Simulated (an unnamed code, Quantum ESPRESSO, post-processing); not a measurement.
Entries from a set of simulations; values are calculated unless marked as measured.

Ge chain with one bond drawn out by 1.0 Å: ballistic transmission. The cell holds 10 atoms: 10 Ge. Cell: a = 7.500 Å, b = 7.500 Å, c = 24.500 Å, α = 90.0°, β = 90.0°, γ = 90.0°. Regions: left lead, 5 atoms (5 Ge); right lead, 5 atoms (5 Ge). Vacuum lies along a and b. The structure is stacked along c, and the current runs across the ab planes. The calculation used plane-wave DFT, PBE, GBRV ultrasoft pseudopotentials (and 3 further levels or steps) in Quantum ESPRESSO 7.5, the unnamed code and post-processing, with cutoff 34 Ry, smearing, Marzari-Vanderbilt smearing, smearing width 0.01 Ry, SCF threshold 1.00e-7 Ry, gbrv-pbe-1.5 potentials, 1×1×3 k-mesh, mpi ranks 2, pools 1, omp threads 1 in one of its runs. The conductance from T at the Fermi level, a cell (G₀ = 2e²/h) is 1.32 G₀, the lead channels per spin are 3.00 and the the same conductance by the unnamed code is 1.30 G₀. The junction conducts 1.32 G₀ a cell at the Fermi level (PBE, GBRV ultrasoft). At the Fermi level the junction passes 44 % of what the leads offer. The unnamed code finds a step of 63 meV across the lead's period inside the junction cell: the lead is too short to be bulk-like, which bears on both codes. pwcond's lead, cut out of the junction cell, has fewer channels than the unnamed code's near 0.6 eV, so its T is in doubt there. The geometry is as built, not relaxed, and the leads are short.

Measured cost of this study's runs, whether or not they are used above (PBE, Ge, 10 atoms), on shared hosts:

| program | run | k-mesh | cutoff | hardware | wall time |
| --- | --- | --- | --- | --- | --- |
| unnamed code | SCF and transmission | 1×1×4 | 420 eV | 2 threads of Arm Neoverse N1 | 75 s |

Each time is that of one step. Some steps read the files of earlier runs, which need not all be listed here.

[Hosts, paths, dates, database ids (printed as entryN), source tags and the programs' standing remarks are cut or masked in the printed files.]

[Maps of the electrostatic potential energy from the unnamed code leave out the sawtooth potential of an applied field or a dipole correction, so their vacuum need not be flat; planar profiles and work functions include it.]
